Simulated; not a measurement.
# The stack of 2H-WS2 under 1T-CrSe2, shifted by a third of the diagonal under a gate, part 3 of 3

Wanted: Fermi level and gate voltage of the stack of 2H-WS2 under 1T-CrSe2, shifted by a third of the diagonal as it is charged.

Plane-wave DFT, LDA, built-in PAW (the session's first sound run).

So far. Step 7 (Gated layer, added electrons -3×10¹³ per cm²): Against the uncharged case this takes -1.85 V.

## 8. Gated layer, added electrons 10×10¹³ per cm²

File input.yaml:

```yaml
crystal:
  lattice:
    - [3.124433937, 0.0, 0.0]
    - [-1.5622169685, 2.7058391619, 0.0]
    - [0.0, 0.0, 49.0836219638]
  atoms:
    - { symbol: S, position: [0.3333333333, 0.6666666667, 0.4054305531] }
    - { symbol: W, position: [0.0, 0.0, 0.4372262659] }
    - { symbol: S, position: [0.3333333333, 0.6666666667, 0.4690937199] }
    - { symbol: Se, position: [0.0, 0.0, 0.5306531627] }
    - { symbol: Cr, position: [0.3333333333, 0.6666666667, 0.5626354233] }
    - { symbol: Se, position: [0.6666666667, 0.3333333333, 0.5945694469] }
  periodic: [true, true, false]
  symmetry: { detect: true }
total_charge: -0.084542
kpoints:
  mp_grid: { grid: [54, 54, 1] }
  band_path:
    path: [[0, 0, 0], [0.5, 0, 0], [0.33333333, 0.33333333, 0], [0, 0, 0]]
    npoints: 16
hamiltonian:
  xc: lda
scf:
  occupations: { method: fermi_dirac, width: 0.02585 }
  convergence: { dr2_threshold: 1.0e-10 }
output:
  forces: true
  eigenvalues: true
  dos: { projected: true, e_range: [-3, 3], de: 0.01 }
  write_potential: true
  write_density: true
  volumetric_format: npy
  elf: true
external_charges:
  - { charge: 0, barrier: 10, axis: 3, height: 32.184, sigma: 0.25 }
  - { charge: 0.084542, axis: 3, height: 33.684, sigma: 0.42 }
```

Started as:

```sh
$ dft run input.yaml --threads 4 --pin off --max-ram 12288MiB --backend cpu --events-out ev --progress --plain --runs-dir out
```

Numbers of over 12 decimals in the logs are rounded to 6 here.

The program printed:

```text
[...]
Crystal: 6 atoms, lattice volume = 414.964 Å³
Basis set: ecut = 420 eV, 8037 PW (Γ)
Bands: 44, of which v1, the nominal top of the filled ones, is band 36 counted from 1 (35 counted from 0)
Symmetry: 6 space group operations
[...]
k-points: 271 of 2916 (time reversal used)
[...]
--- Band table (eV; the first three rows and the last of 271) ---
  k-point 0: bands = [... 32 lower, -3.1452, -2.6536, -2.6536, -2.4260, -0.5981, -0.5981, 0.1700, 0.1700, ... 4 higher]
  k-point 1: bands = [... 32 lower, -3.1454, -2.6638, -2.6610, -2.4316, -0.6226, -0.5970, 0.1626, 0.1819, ... 4 higher]
  k-point 2: bands = [... 32 lower, -3.1465, -2.6960, -2.6826, -2.4482, -0.6922, -0.5942, 0.1420, 0.2164, ... 4 higher]
  k-point 270: bands = [... 32 lower, -5.2349, -5.1201, -2.8887, -1.7510, -1.7472, -1.6089, -0.8732, -0.1163, ... 4 higher]
[key lines of the parts left out:]
SCF converged after 17 iterations
Free energy (F): -25962.471320 eV
Fermi energy:    -1.838949 eV
```

Elapsed: 4.8 min, on 4 threads of Arm Neoverse V1, shared host; peak memory 3.1 GiB.

Running mean over a fixed 2.6 Å (it still follows the layers) of the planar mean; beyond a gate it holds the 10 eV model barrier. The electron's electrostatic potential energy less the Fermi level by z:

z (Å), electron's electrostatic potential energy less the Fermi level (eV) and a bar from the least value:
```
        4        4.9 ########################
        5        4.9 ########################
        6        4.9 ########################
        7        4.9 ########################
        8        4.9 ########################
        9        4.9 ########################
       10        4.9 ########################
       11        4.9 ########################
       12        4.9 ########################
       13        4.9 ########################
       14        4.9 ########################
       15        4.9 ########################
       16        4.9 ########################
       17        4.9 ########################
       18        3.9 #######################
       19       -1.0 ################
       20       -7.2 #######
       21      -12.3 
       22      -12.3 
       23       -6.6 ########
       24       -1.5 ###############
       25       -0.7 ################
       26       -4.5 ###########
       27       -8.1 ######
       28       -8.1 ######
       29       -5.9 #########
       30       -1.5 ###############
       31        2.4 #####################
       32        6.0 ##########################
       33        8.3 #############################
       34        9.1 ##############################
       35        8.8 #############################
       36        8.8 #############################
       37        8.8 #############################
       38        8.8 #############################
       39        8.8 #############################
       40        8.8 #############################
       41        8.8 #############################
       42        8.8 #############################
       43        8.8 #############################
       44        8.8 #############################
       45        8.8 #############################
```

Against the uncharged case this takes +5.95 V.

## 9. Gated layer, added electrons -10×10¹³ per cm²

Edit input.yaml of step 8 so:

```diff
@@ -14,3 +14,3 @@
   symmetry: { detect: true }
-total_charge: -0.084542
+total_charge: 0.084542
 kpoints:
@@ -35,2 +35,2 @@
   - { charge: 0, barrier: 10, axis: 3, height: 32.184, sigma: 0.25 }
-  - { charge: 0.084542, axis: 3, height: 33.684, sigma: 0.42 }
+  - { charge: -0.084542, axis: 3, height: 33.684, sigma: 0.42 }
```

The program printed:

```text
[...]
Crystal: 6 atoms, lattice volume = 414.964 Å³
Basis set: ecut = 420 eV, 8037 PW (Γ)
Bands: 44, of which v1, the nominal top of the filled ones, is band 36 counted from 1 (35 counted from 0)
Symmetry: 6 space group operations
[...]
k-points: 271 of 2916 (time reversal used)
[...]
--- Band table (eV; the first three rows and the last of 271) ---
  k-point 0: bands = [... 32 lower, -9.1065, -8.7059, -8.7059, -8.4814, -6.5649, -6.5649, -5.9362, -5.9362, ... 4 higher]
  k-point 1: bands = [... 32 lower, -9.1069, -8.7149, -8.7130, -8.4876, -6.5881, -6.5642, -5.9436, -5.9243, ... 4 higher]
  k-point 2: bands = [... 32 lower, -9.1088, -8.7436, -8.7337, -8.5055, -6.6541, -6.5625, -5.9643, -5.8896, ... 4 higher]
  k-point 270: bands = [... 32 lower, -11.1925, -11.0594, -8.9951, -7.7769, -7.7406, -7.6496, -6.9802, -6.1096, ... 4 higher]
[key lines of the parts left out:]
SCF converged after 18 iterations
Free energy (F): -25961.666828 eV
Fermi energy:    -7.956576 eV
```

Wall time 5.9 min (4 threads); peak memory 3.1 GiB.

Against the uncharged case this takes -6.28 V.

## 10. The series together

This step: plane-wave DFT, LDA, built-in PAW; charging by gates.

The potential behind each gate is read from every run and counted from the uncharged case.

Voltage on the gate against the layer's Fermi level, from the uncharged case. Table of gate voltage by added electrons:

```tsv
added electrons (10¹³ per cm²)	gate voltage (V)
-10.00	-6.28
-3.00	-1.85
-1.00	-0.614
0.00	0
1.00	0.611
3.00	1.82
10.00	5.95
```

Charge step over voltage step between neighbouring densities. Table of total capacitance by added electrons:

```tsv
added electrons (10¹³ per cm²)	total capacitance (µF/cm²)
-6.50	2.53
-2.00	2.59
-0.50	2.61
0.50	2.62
2.00	2.65
6.50	2.72
```

Work function of the face away from the gate. Work function of the far face against added electrons:

```tsv
added electrons (1e13 /cm²)	work function of the far face (eV)
-10.00	4.93
-3.00	4.90
-1.00	4.90
0.00	4.90
1.00	4.90
3.00	4.90
10.00	4.92
```

By hand: 10¹³ electrons per cm² are 0.001 e/Å², which by Gauss's law end a field of 0.181 V/Å. At 10×10¹³ holes per cm² the field towards a gate is 1.810 V/Å, which over the 4.5 Å from the outer atoms would drop 8.14 V; the run needs 6.28 V.

## 11. Varying the input

This step: plane-wave DFT, LDA, built-in PAW, but for the change named below.

A run with a changed input: it repeats the earlier run at 1 × 10¹³ added electrons per cm² with scf.lower_state_search to off and hamiltonian.xc from lda to revpbe.

input.yaml, the sections that differ from step 9:

```yaml
total_charge: -0.008454
hamiltonian:
  xc: revpbe
scf:
  occupations: { method: fermi_dirac, width: 0.02585 }
  convergence: { dr2_threshold: 1.0e-10 }
  lower_state_search: "off"
output:
  forces: true
  eigenvalues: true
  write_potential: true
  write_density: true
  volumetric_format: npy
external_charges:
  - { charge: 0, barrier: 10, axis: 3, height: 32.184, sigma: 0.25 }
  - { charge: 0.008454, axis: 3, height: 33.684, sigma: 0.42 }
# crystal, kpoints: as in step 9
```

The program printed:

```text
[...]
Crystal: 6 atoms, lattice volume = 414.964 Å³
Basis set: ecut = 420 eV, 8037 PW (Γ), exchange–correlation on 48×48×720 points (8 copies of the dense FFT grid, shifted against one another)
Bands: 44, of which v1, the nominal top of the filled ones, is band 36 counted from 1 (35 counted from 0)
Symmetry: 6 space group operations
[...]
k-points: 271 of 2916 (time reversal used)
[...]
SCF iter   1: F=—  HF=-26536.485719 eV  |F-HF|=—  |Δ(HF+E_count)|=         —  Δρ=6.37e-2  dr2=2.31e1  ethr=3.10e-3  ⟨swp⟩=19.5  Hψ=91698  notcnv=0
[...]
SCF iter  17: F=-26533.847344 eV  HF=-26533.847344 eV  |F-HF|=2.58e-10  |Δ(HF+E_count)|=  3.13e-10  Δρ=4.30e-8  dr2=3.10e-11  ethr=1.00e-12  ⟨swp⟩=11.6  Hψ=79092  notcnv=0
SCF 1 converged in 17 iterations: F = -26533.847344 eV  dr2 = 3.10e-11
[...]
SCF converged after 17 iterations
Free energy (F): -26533.847344 eV
[...]
Internal energy: -26533.843697 eV  (E = F + TS)
E sigma→0 (E₀):  -26533.845521 eV
Entropy (-TS):   -0.003647 eV (-0.608 meV/atom)
Fermi energy:    -4.094357 eV
[...]
--- Forces (eV/Å), atoms and charges each counted from 1 ---
  atom   1  S     -0.00000000    -0.00000000    -0.82347517
  atom   2  W      0.00000000     0.00000000    -0.01108243
  atom   3  S      0.00000000    -0.00000000     0.53501745
  atom   4  Se    -0.00000000     0.00000000    -0.58006729
  atom   5  Cr     0.00000000     0.00000000     0.00352246
  atom   6  Se     0.00000000    -0.00000000     0.84484434
  external charge   1     0.00000000     0.00000000     0.03200643
  external charge   2     0.00000000     0.00000000    -0.00076409
  max |Σ_I F_I| component, the external charges' with the atoms': 1.72e-6 eV/Å
--- Band table (eV; the first three rows and the last of 271) ---
  k-point 0: bands = [... 32 lower, -5.3666, -4.9177, -4.9177, -4.7135, -2.8256, -2.8256, -2.1547, -2.1547, ... 4 higher]
  k-point 1: bands = [... 32 lower, -5.3673, -4.9274, -4.9250, -4.7196, -2.8484, -2.8247, -2.1610, -2.1429, ... 4 higher]
  k-point 2: bands = [... 32 lower, -5.3700, -4.9585, -4.9463, -4.7370, -2.9134, -2.8225, -2.1783, -2.1087, ... 4 higher]
  k-point 270: bands = [... 32 lower, -7.4911, -7.4307, -5.2012, -3.9939, -3.9792, -3.8305, -3.1667, -2.3074, ... 4 higher]
```

Elapsed: 5.2 min, on 4 threads; peak memory 3.2 GiB.

This step gave:

- energy at zero smearing: -26533.8455 eV
- potential beyond the upper barrier and gate, less the barrier, from the Fermi level: 3.691 eV

The electronic bands at the labelled points (eV, zero at the Fermi level):

```tsv
point	band 33	band 34	band 35	band 36	band 37	band 38	band 39	band 40
Γ	-1.27	-0.82	-0.82	-0.62	1.27	1.27	1.94	1.94
halfway	-2.20	-2.02	-1.35	-1.22	0.34	0.90	1.27	1.59
M	-2.31	-2.10	-1.67	-1.05	0.20	0.66	2.01	2.42
halfway	-3.25	-3.01	-1.55	-0.50	0.30	0.54	1.55	1.68
K	-3.40	-3.34	-1.11	0.10	0.12	0.26	0.93	1.79
halfway	-2.45	-2.01	-1.95	-0.70	0.17	0.55	1.07	1.58
Γ	-1.27	-0.82	-0.82	-0.62	1.27	1.27	1.94	1.94
```

Force by atom:

```tsv
atom	x (eV/Å)	y (eV/Å)	z (eV/Å)	size
S1	0.000	0.000	-0.823	0.823
W2	0.000	0.000	-0.011	0.011
S3	0.000	0.000	0.535	0.535
Se4	0.000	0.000	-0.580	0.580
Cr5	0.000	0.000	0.004	0.004
Se6	0.000	0.000	0.845	0.845
```

```tsv
quantity	this run	earlier run	difference
potential beyond the upper barrier and gate, less the barrier, from the Fermi level (eV)	3.691	4.092	-0.40
```

It moves by -0.401 eV.

Of the bands kept, 2 cross the Fermi level on this path.

## 12. Varying the input

This step: plane-wave DFT, LDA, built-in PAW.

Another changed input: it repeats the earlier run at 1 × 10¹³ added electrons per cm² with scf.mixing.algorithm to anderson, scf.mixing.beta to 0.2 and kpoints.mp_grid.shift to [0.5, 0.5, 0.0].

Edit input.yaml of step 11 so:

```diff
@@ -16,3 +16,3 @@
 kpoints:
-  mp_grid: { grid: [54, 54, 1] }
+  mp_grid: { grid: [54, 54, 1], shift: [0.5, 0.5, 0.0] }
   band_path:
@@ -21,3 +21,3 @@
 hamiltonian:
-  xc: revpbe
+  xc: lda
 scf:
@@ -25,3 +25,3 @@
   convergence: { dr2_threshold: 1.0e-10 }
-  lower_state_search: "off"
+  mixing: { algorithm: anderson, beta: 0.2 }
 output:
```

The program printed:

```text
Warning: crystal.symmetry: narrowed to the stabiliser of the k-point mesh — unitary ops 6 → 2; excluded 4 operations that carry a point of the 54×54×1 mesh (shift [0.5, 0.5, 0]) off the mesh (the run samples exactly the mesh kpoints.mp_grid names, as under crystal.symmetry.detect: false, and its converged state has the mesh's symmetry, not the crystal's; ε∞, the Born charges and the force constants of a linear response (`dielectric:` by the response, `phonons.method: dfpt`) are averaged over those of the crystal's operations that the state keeps within a tolerance, where `mesh_tensors`, `unaveraged_element` or `gamma_mean_max_change_ev_ang2` stands beside them; [rest of the remark cut]
[...]
Crystal: 6 atoms, lattice volume = 414.964 Å³
Basis set: ecut = 420 eV, 8037 PW (Γ)
Bands: 44, of which v1, the nominal top of the filled ones, is band 36 counted from 1 (35 counted from 0)
Symmetry: 2 space group operations
k-points: 756 of 2916 (time reversal used)
[...]
SCF iter   1: F=—  HF=-25965.266398 eV  |F-HF|=—  |Δ(HF+E_count)|=         —  Δρ=6.50e-2  dr2=2.35e1  ethr=3.10e-3  ⟨swp⟩=19.5  Hψ=257692  notcnv=0
[...]
SCF iter  25: F=-25962.346926 eV  HF=-25962.346926 eV  |F-HF|=1.31e-9  |Δ(HF+E_count)|=   2.23e-9  Δρ=1.59e-7  dr2=7.56e-11  ethr=1.00e-12  ⟨swp⟩=25.2  Hψ=273929  notcnv=0
SCF 1 converged in 25 iterations: F = -25962.346926 eV  dr2 = 7.56e-11
[...]
SCF converged after 25 iterations
Stability not checked: this state was not tested for a lower state beside it, because the mixer in use, unlike msr1, does not test its closes by its own steps (another_mixer; see scf.mixing.algorithm and scf.lower_state_search)
Free energy (F): -25962.346926 eV
[...]
Internal energy: -25962.343094 eV  (E = F + TS)
E sigma→0 (E₀):  -25962.345010 eV
Entropy (-TS):   -0.003832 eV (-0.639 meV/atom)
Fermi energy:    -4.496703 eV
[...]
--- Forces (eV/Å), atoms and charges each counted from 1 ---
  atom   1  S     -0.00000016     0.00000009    -0.00230016
  atom   2  W     -0.00000059     0.00000034     0.00069427
  atom   3  S      0.00000053    -0.00000031     0.00208637
  atom   4  Se    -0.00000516     0.00000298    -0.00847295
  atom   5  Cr     0.00000041    -0.00000024     0.00169926
  atom   6  Se     0.00000446    -0.00000257    -0.02419347
  external charge   1     0.00000000     0.00000000     0.03192305
  external charge   2     0.00000000     0.00000000    -0.00076414
  max |Σ_I F_I| component, the external charges' with the atoms': 6.72e-4 eV/Å
--- Band table (eV; the first three rows and the last of 756) ---
  k-point 0: bands = [... 32 lower, -5.7575, -5.3091, -5.3075, -5.0835, -3.2273, -3.2088, -2.5126, -2.4981, ... 4 higher]
  k-point 1: bands = [... 32 lower, -5.7588, -5.3339, -5.3258, -5.0979, -3.2841, -3.2069, -2.5302, -2.4689, ... 4 higher]
  k-point 2: bands = [... 32 lower, -5.7624, -5.3831, -5.3573, -5.1224, -3.3775, -3.2046, -2.5578, -2.4451, ... 4 higher]
  k-point 755: bands = [... 32 lower, -6.6828, -6.5071, -6.1459, -5.5106, -4.2999, -3.8513, -2.4793, -2.0943, ... 4 higher]
```

It took 16 min on 4 threads; peak memory 7.4 GiB; 63 min of CPU time.

This step gave:

```yaml
energy_at_zero_smearing: -25962.3450 eV
potential_beyond_the_upper_barrier_and_gate_less_the_barrier_from_the_fermi_level: 4.092 eV
```

Electronic bands along the path, in eV, zero at the Fermi level:

```tsv
point	band 33	band 34	band 35	band 36	band 37	band 38	band 39	band 40
Γ	-1.26	-0.81	-0.81	-0.58	1.29	1.29	1.99	1.99
halfway	-2.14	-1.96	-1.32	-1.21	0.32	0.92	1.26	1.63
M	-2.19	-2.01	-1.65	-1.01	0.20	0.65	2.02	2.41
halfway	-3.19	-2.93	-1.50	-0.49	0.31	0.53	1.53	1.69
K	-3.34	-3.28	-1.07	0.11	0.12	0.25	0.95	1.76
halfway	-2.33	-1.95	-1.89	-0.70	0.16	0.54	1.07	1.57
Γ	-1.26	-0.81	-0.81	-0.58	1.29	1.29	1.99	1.99
```

```tsv
quantity	this run	earlier run	difference
potential beyond the upper barrier and gate, less the barrier, from the Fermi level (eV)	4.092	4.092	0
```

Nothing in the table moves by 0.01 in its unit. The run took 25 SCF cycles against 16.

Of the bands kept, 2 cross the Fermi level on this path.

## 13. Results

| Item | Value |
| --- | --- |
| gap with uncharged gates | none |
| gate voltage at 10×10¹³ holes per cm² | -6.28 V |
| gate voltage at 10×10¹³ electrons per cm² | +5.95 V |
| total capacitance near 6.5×10¹³ holes per cm² | 2.53 µF/cm² |

What this shows: Putting 10×10¹³ holes per cm² on the layer takes -6.28 V on the gate; how far the Fermi level moves against the bands is taken for single layers without spin and with an even electron count alone. Plates 4.5 Å apart would give 1.97 µF/cm² in vacuum; the computed total runs from 2.5 to 2.72 µF/cm². A value over that of the plates means that the screening charge has its centre outside the outer atoms; a low density of states works the other way. Few carriers sample few k-points, so the slopes at the lowest densities depend on the mesh and on the temperature. The gates are charged sheets behind model barriers, not atoms. The first relaxation ran with spin and lost its moment, and the later runs have none; other magnetic states were not tried. Spin-orbit coupling is left out, which matters for the bands of elements this heavy.

[Logs are printed without paths, hosts, clocks, repeated set-up lines and the standing remarks that a program may print on its own settings, such as how far it seeks lower states.]

[Hosts, paths, dates, database ids (printed as entryN), source tags and the programs' standing remarks are cut or masked in the printed files.]

[Maps of the electrostatic potential energy from the program leave out the sawtooth potential of an applied field or a dipole correction, so their vacuum need not be flat; planar profiles and work functions include it.]
